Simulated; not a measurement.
# Convergence of a linear-scaling basis for fluorite-type CaF2, an end member of the CaF2–CdF2 series (96 atoms)

Wanted: errors and times of a linear-scaling basis for fluorite-type CaF2, an end member of the CaF2–CdF2 series (96 atoms). A setting counts as converged where the r.m.s. difference of forces stays under 1 % of the r.m.s. force.

Calculated with an electronic-structure code; Kohn-Sham DFT, PBE, PAW (set soft_2), plane waves.

Most raw output is cut from this account.

## 1. The structure

The cell holds 96 atoms: 32 Ca and 64 F. Cell: a = 10.926 Å, b = 10.926 Å, c = 10.926 Å, α = 90.0°, β = 90.0°, γ = 90.0°. It derives from CaF2 (fluorite-type), repeated 2×2×2. Fluorite-type CaF2, 2 x 2 x 2 conventional cells, 0 of 32 Ca sites given to Cd at random (x = 0.000), lattice by Vegard's rule (a = 5.463 Å); every coordinate displaced by a Gaussian of 0.09 Å.

Limits known from the start: Sampling is at Γ alone, for a cell whose shortest periodic width is 11 Å.

## 2. Plane-wave single point

The first run fixes the reference, at a cutoff of 420 eV.

Contents of input.yaml:

```yaml
crystal:
  lattice:
    - [10.926, 0.0, 0.0]
    - [0.0, 10.926, 0.0]
    - [0.0, 0.0, 10.926]
  atoms:
    - { symbol: Ca, position: [0.99784, 0.9958, 0.99436] }
    - { symbol: F, position: [0.12149, 0.12206, 0.12149] }
    - { symbol: F, position: [0.36892, 0.37627, 0.37206] }
    - { symbol: Ca, position: [0.99109, 0.24037, 0.23881] }
    - { symbol: F, position: [0.14013, 0.37773, 0.38027] }
    - { symbol: F, position: [0.36478, 0.1243, 0.14662] }
    - { symbol: Ca, position: [0.25046, 0.00269, 0.24397] }
    - { symbol: F, position: [0.39035, 0.1281, 0.36252] }
    - { symbol: F, position: [0.12034, 0.38615, 0.12989] }
    - { symbol: Ca, position: [0.25597, 0.24727, 0.98747] }
    - { symbol: F, position: [0.3677, 0.36035, 0.1277] }
    - { symbol: F, position: [0.11486, 0.11494, 0.3795] }
    - { symbol: Ca, position: [0.00576, 0.01052, 0.50083] }
    - { symbol: F, position: [0.13183, 0.12789, 0.62748] }
    - { symbol: F, position: [0.36189, 0.36524, 0.88156] }
    - { symbol: Ca, position: [0.00686, 0.24085, 0.76355] }
    - { symbol: F, position: [0.11578, 0.36653, 0.87479] }
    - { symbol: F, position: [0.37138, 0.11479, 0.62486] }
    - { symbol: Ca, position: [0.2495, 0.01199, 0.75573] }
    - { symbol: F, position: [0.37974, 0.11988, 0.8797] }
    - { symbol: F, position: [0.13226, 0.37534, 0.62428] }
    - { symbol: Ca, position: [0.2437, 0.25464, 0.50401] }
    - { symbol: F, position: [0.36793, 0.37832, 0.62572] }
    - { symbol: F, position: [0.12784, 0.11576, 0.88737] }
    - { symbol: Ca, position: [0.99983, 0.50107, 0.99978] }
    - { symbol: F, position: [0.13423, 0.62655, 0.12433] }
    - { symbol: F, position: [0.36604, 0.87568, 0.38022] }
    - { symbol: Ca, position: [0.00968, 0.74154, 0.26105] }
    - { symbol: F, position: [0.12277, 0.87318, 0.35776] }
    - { symbol: F, position: [0.36551, 0.61172, 0.12315] }
    - { symbol: Ca, position: [0.24471, 0.50499, 0.24595] }
    - { symbol: F, position: [0.36756, 0.62877, 0.37719] }
    - { symbol: F, position: [0.12423, 0.88926, 0.11382] }
    - { symbol: Ca, position: [0.25767, 0.75694, 0.99985] }
    - { symbol: F, position: [0.36847, 0.86659, 0.11475] }
    - { symbol: F, position: [0.11492, 0.64782, 0.36898] }
    - { symbol: Ca, position: [0.00282, 0.49257, 0.4913] }
    - { symbol: F, position: [0.13205, 0.62357, 0.61967] }
    - { symbol: F, position: [0.37562, 0.8596, 0.88014] }
    - { symbol: Ca, position: [0.99788, 0.74325, 0.75951] }
    - { symbol: F, position: [0.13078, 0.87736, 0.86099] }
    - { symbol: F, position: [0.38576, 0.63714, 0.61784] }
    - { symbol: Ca, position: [0.24977, 0.50074, 0.742] }
    - { symbol: F, position: [0.37553, 0.63606, 0.87021] }
    - { symbol: F, position: [0.13785, 0.88334, 0.62396] }
    - { symbol: Ca, position: [0.25375, 0.7557, 0.49464] }
    - { symbol: F, position: [0.3723, 0.88183, 0.63617] }
    - { symbol: F, position: [0.11473, 0.6131, 0.87494] }
    - { symbol: Ca, position: [0.49672, 0.00656, 0.99869] }
    - { symbol: F, position: [0.62039, 0.12588, 0.12757] }
    - { symbol: F, position: [0.87143, 0.39776, 0.36872] }
    - { symbol: Ca, position: [0.49964, 0.24063, 0.25278] }
    - { symbol: F, position: [0.62091, 0.36887, 0.37544] }
    - { symbol: F, position: [0.87635, 0.12553, 0.13093] }
    - { symbol: Ca, position: [0.74391, 0.99809, 0.24215] }
    - { symbol: F, position: [0.86032, 0.12216, 0.37714] }
    - { symbol: F, position: [0.63176, 0.37305, 0.12572] }
    - { symbol: Ca, position: [0.74971, 0.2366, 0.99846] }
    - { symbol: F, position: [0.87485, 0.36184, 0.1167] }
    - { symbol: F, position: [0.61243, 0.12314, 0.36816] }
    - { symbol: Ca, position: [0.49619, 0.99812, 0.50348] }
    - { symbol: F, position: [0.61604, 0.1035, 0.63732] }
    - { symbol: F, position: [0.87809, 0.36124, 0.89006] }
    - { symbol: Ca, position: [0.5077, 0.23961, 0.73423] }
    - { symbol: F, position: [0.63754, 0.36724, 0.87616] }
    - { symbol: F, position: [0.87734, 0.12511, 0.62402] }
    - { symbol: Ca, position: [0.74703, 0.99732, 0.74835] }
    - { symbol: F, position: [0.87416, 0.13198, 0.87111] }
    - { symbol: F, position: [0.61051, 0.36498, 0.63053] }
    - { symbol: Ca, position: [0.74848, 0.26018, 0.48455] }
    - { symbol: F, position: [0.88708, 0.35935, 0.62495] }
    - { symbol: F, position: [0.62557, 0.12226, 0.86561] }
    - { symbol: Ca, position: [0.50322, 0.50059, 0.99209] }
    - { symbol: F, position: [0.62596, 0.60884, 0.14376] }
    - { symbol: F, position: [0.86594, 0.86143, 0.37674] }
    - { symbol: Ca, position: [0.50157, 0.74964, 0.24241] }
    - { symbol: F, position: [0.64155, 0.88358, 0.38451] }
    - { symbol: F, position: [0.86695, 0.62234, 0.13261] }
    [... 12 atom lines left out ...]
    - { symbol: Ca, position: [0.7594, 0.50497, 0.75303] }
    - { symbol: F, position: [0.86936, 0.62682, 0.88031] }
    - { symbol: F, position: [0.62566, 0.88553, 0.61254] }
    - { symbol: Ca, position: [0.75454, 0.75079, 0.49067] }
    - { symbol: F, position: [0.87039, 0.87526, 0.6224] }
    - { symbol: F, position: [0.62958, 0.61927, 0.87473] }
kpoints:
  mp_grid: { grid: [1, 1, 1] }
hamiltonian:
  xc: pbe
scf:
  occupations: { method: fermi_dirac, width: 0.025 }
output:
  forces: true
  stress: true
  populations: true
  dos:
    method: { smearing: { sigma: 0.08 } }
    de: 0.1
    projected: { site_lists: { Ca: [Ca], F: [F] } }
  eigenvalues: true
  bader: true
  write_density: true
  write_potential: true
  volumetric_format: npy
```

Started as:

```console
$ dft run input.yaml --threads 8 --pin off --max-ram 15872MiB --backend cpu --events-out ev --progress --plain --runs-dir out
```

Run time: 69 s. Hardware: 8 threads of Intel Xeon Platinum 8488C (Sapphire Rapids), shared host; peak memory 2 GiB.

Read from the output:

* free energy: -110066.1036 eV
* free energy per atom: -1146.5219 eV/atom
* SCF cycles: 8
* pressure: 4.79 GPa
* r.m.s. force component: 0.7614 eV/Å
* longest force: 3.938 eV/Å
* Fermi energy: 7.23 eV
* gap (highest filled to lowest empty level): 6.343 eV
* spilling of the projection: 0.008792

The r.m.s. force component of 0.76 eV/Å and the pressure of 4.8 GPa set the scale for the differences below.

## 3. Support functions low

With localised support functions most steps grow linearly with size, though the diagonalisation grows faster unless the density matrix is cut; this run measures error and cost at this size.

This step: Kohn-Sham DFT, PBE, PAW (set soft_2), localised support functions (low).

input.yaml, the sections that differ from step 2:

```yaml
scf:
  occupations: { method: fermi_dirac, width: 0.025 }
  eigensolver: { kind: { support_functions: { accuracy: low } } }
  max_iter: 150
output:
  forces: true
  eigenvalues: true
# crystal, kpoints, hamiltonian: as in step 2
```

Wall time 53 s (8 threads); peak memory 5.3 GiB.

The program notes that the band table was not solved further than the SCF left it and it switched symmetry off.

Keys that differ from the reference: support_functions.accuracy = "low" and scf.max_iter = 150.

Forces differ from the reference by 0.52 meV/Å r.m.s., 0.069 % of their size, well within a tolerance of 1 %; the energy by -5.2 meV/atom.

## 4. Support functions medium

The cell is solved in localised support functions. Besides, the program derives a nominal cutoff of 631 eV for this run, against the reference's 420.

This step: Kohn-Sham DFT, PBE, PAW (set soft_2), localised support functions (medium).

input.yaml, the sections that differ from step 3:

```yaml
scf:
  occupations: { method: fermi_dirac, width: 0.025 }
  eigensolver: { kind: { support_functions: { accuracy: medium } } }
  max_iter: 150
# crystal, kpoints, hamiltonian, output: as in step 3
```

It took 72 s on 8 threads; peak memory 5.4 GiB.

Keys that differ from the reference: support_functions.accuracy = "medium" and scf.max_iter = 150.

Forces differ from the reference by 0.51 meV/Å r.m.s., 0.067 % of their size, well within a tolerance of 1 %; the energy by -5.2 meV/atom.

## 5. Support functions medium, radius 2.95 Å

The radius confines each support function; a larger one gives more freedom and more work per atom.

input.yaml, the sections that differ from step 4:

```yaml
scf:
  occupations: { method: fermi_dirac, width: 0.025 }
  eigensolver: { kind: { support_functions: { accuracy: medium, radius: 2.95 } } }
  max_iter: 150
# crystal, kpoints, hamiltonian, output: as in step 4
```

It took 2.2 s on 8 threads; peak memory 0.37 GiB.

The program refuses radii under 3.50 Å for these atoms at this level.

## 6. Support functions medium, radius 3.24 Å

input.yaml, the sections that differ from step 5:

```yaml
scf:
  occupations: { method: fermi_dirac, width: 0.025 }
  eigensolver: { kind: { support_functions: { accuracy: medium, radius: 3.24 } } }
  max_iter: 150
# crystal, kpoints, hamiltonian, output: as in step 5
```

It took 2.4 s on 8 threads; peak memory 0.37 GiB.

The program refuses radii under 3.50 Å for these atoms at this level.

## 7. Support functions medium, radius 3.46 Å

input.yaml, the sections that differ from step 6:

```yaml
scf:
  occupations: { method: fermi_dirac, width: 0.025 }
  eigensolver: { kind: { support_functions: { accuracy: medium, radius: 3.46 } } }
  max_iter: 150
# crystal, kpoints, hamiltonian, output: as in step 6
```

It took 2.2 s on 8 threads; peak memory 0.37 GiB.

The program refuses radii under 3.50 Å for these atoms at this level.

## 8. Changed: scf.occupations.method = "cold" and scf.occupations.width = 0.001

Changed here: scf.occupations.method = "cold" and scf.occupations.width = 0.001.

This step: Kohn-Sham DFT, PBE, PAW (set soft_2), plane waves.

input.yaml, the sections that differ from step 7:

```yaml
scf:
  occupations: { method: cold, width: 0.001 }
output:
  forces: true
  stress: true
  populations: true
  dos:
    method: { smearing: { sigma: 0.1 } }
    de: 0.1
    projected: { site_lists: { Ca: [Ca], F: [F] } }
  eigenvalues: true
# crystal, kpoints, hamiltonian: as in step 7
```

It took 10 s on 8 threads; peak memory 2 GiB; 70 s of CPU time.

Forces differ from the reference by 0.007 meV/Å r.m.s., 0.001 % of their size, well within a tolerance of 1 %.

Runs without a result: support functions medium, radius 2.95 Å (error); support functions medium, radius 3.24 Å (error); support functions medium, radius 3.46 Å (error).

## 9. All settings compared

Differences are against the plane-wave reference (Kohn-Sham DFT, PBE, PAW (set soft_2), plane waves), whose r.m.s. force component is 0.761 eV/Å. Energies are set beside the reference only for runs with its functional, potentials and electron count. Times are for 8 threads of Intel Xeon Platinum 8488C (Sapphire Rapids), shared host. The reference's time includes Bader charges, the DOS, the stress and grids, which some other runs skip.

| run | Δ force, r.m.s. (meV/Å) | share of r.m.s. force (%) | Δ energy (meV/atom) | Δ pressure (GPa) | Δ gap (eV) | cycles | time | host memory (GiB) |
| --- | --- | --- | --- | --- | --- | --- | --- | --- |
| reference | - | - | - | - | - | 8 | 69 s | 2 |
| support functions low | 0.522 | 0.0686 | -5.15 | - | -0.0019 | 11 | 53 s | 5.3 |
| support functions medium | 0.509 | 0.0668 | -5.15 | - | -0.0014 | 12 | 72 s | 5.4 |
| scf.occupations.method = "cold" and scf.occupations.width = 0.001 | 0.007 | 0.001 | 0 | -1.0e-4 | 1.0e-4 | 8 | 10 s | 2 |

## 10. The reference in detail

The comparisons rest on this run, so its electronic structure is set out here.

Length of the force by element:

| element | coordination | atoms | mean length of the force (eV/Å) | spread | least | most |
| --- | --- | --- | --- | --- | --- | --- |
| Ca | all | 32 | 1.36 | 0.638 | 0.562 | 3.94 |
| F | all | 64 | 1.04 | 0.622 | 0.143 | 3.68 |

Löwdin charges by element (they lack the spilled electrons, 0.070 e an atom on average):

| element | coordination | atoms | mean charge (e) | spread | least | most |
| --- | --- | --- | --- | --- | --- | --- |
| Ca | all | 32 | 1.74 | 0.0018 | 1.74 | 1.75 |
| F | all | 64 | -0.766 | 0.002 | -0.770 | -0.758 |

Bader charges by element:

| element | coordination | atoms | mean Bader charge (e) | spread | least | most |
| --- | --- | --- | --- | --- | --- | --- |
| Ca | all | 32 | 1.66 | 0.009 | 1.63 | 1.67 |
| F | all | 64 | -0.828 | 0.0065 | -0.84 | -0.806 |

States in the cell by windows of 1 eV, zero at the Fermi level; the larger projections on atomic orbitals stand beside the total:

| from (eV) | to (eV) | total | F p |
| --- | --- | --- | --- |
| -10 | -7 | 0.0 | 0.0 |
| -7 | -6 | 59.2 | 56.0 |
| -6 | -5 | 146.5 | 140.1 |
| -5 | -4 | 123.2 | 119.9 |
| -4 | -3 | 55.1 | 54.2 |
| -3 | 3 | 0.0 | 0.0 |
| 3 | 4 | 7.0 | 0.2 |
| 4 | 5 | 44.2 | 1.4 |

The curve was stored every 0.100 eV, coarse against its broadening of 0.08 eV, so these counts are rough.

Between -26 and -10 eV lie 320 more states.

The stored curve holds about 704 of the 768 electrons; the rest, give or take the few that broadening carries across the Fermi level, lie in deeper levels below its range.

The levels nearest the highest filled one (over half full), pooled over k-points and spins:

| level less the highest filled one (eV) | occupation |
| --- | --- |
| -0.369 | 2 |
| -0.333 | 2 |
| -0.276 | 2 |
| -0.232 | 2 |
| -0.123 | 2 |
| 0 | 2 |
| 6.34 | 0 |
| 6.99 | 0 |
| 7.06 | 0 |
| 7.17 | 0 |
| 7.21 | 0 |
| 7.29 | 0 |

Electrostatic potential energy in the ac plane at fractional y = 0.115, with atoms of F within 0.2 Å of it. With pseudopotentials it is smooth inside the atoms' cores, unlike the true potential.

Values in eV, 13 rows by 16 columns, each cell a mean:
```
  7   2  -3   8   8   4  -1   6   6   7   6   7   7   6   5   7
  9 -17 -29   5   8 -16 -32   5   9 -18 -29   7   9 -18 -27   7
  7   7   5   5   4   5   3   8   8   2  -2   7   7   4   2   8
  7   8   7   5   4   7   8   7   7   6   6   7   7   9   9   8
  9 -11 -28   4   9 -19 -25   8   8 -24 -24   9  10 -13 -25   7
  7   1  -6   8   9  -2  -6   8   8   2   2  10  10   1  -7   7
  4   7   9   8   8  10   9   7   6   9  10   9   9  10   9   5
  7 -16 -15   9  10   3 -11   6   9 -10  -7  10   9 -16 -11   8
  9 -11 -11   9   9  -4 -26   3   9 -18 -14   9   8 -14  -9   9
  7   9   9   6   6   9  10   8   8   9   9   7   6   9   9   7
  8   0  -3   8   7 -14 -13   9   9  -3  -6   7   8  -3  -9   7
  9 -19 -25   8   9 -12 -11   9   8 -18 -23   8   9 -13 -23   7
  7   8   8   9   8   9   8   5   5   7   8   7   6   8   8   7
```
Columns run along a (10.9 Å; values clipped at the 3rd and 97th percentile), rows up along c (10.9 Å). Atoms in or near the plane, at fractional coordinates: F at (0.12, 0.12), F at (0.36, 0.15), F at (0.39, 0.36), F at (0.11, 0.38), F at (0.13, 0.63), F at (0.37, 0.62), F at (0.38, 0.88), F at (0.13, 0.89), F at (0.62, 0.13), F at (0.88, 0.13), F at (0.86, 0.38), F at (0.61, 0.37), F at (0.62, 0.64), F at (0.88, 0.62) and more.

(Part 1 of 2 ends here.)

[Logs are printed without paths, hosts, clocks, repeated set-up lines and the standing remarks that a program may print on its own settings, such as how far it seeks lower states.]

[Hosts, paths, dates, database ids (printed as entryN), source tags and the programs' standing remarks are cut or masked in the printed files.]
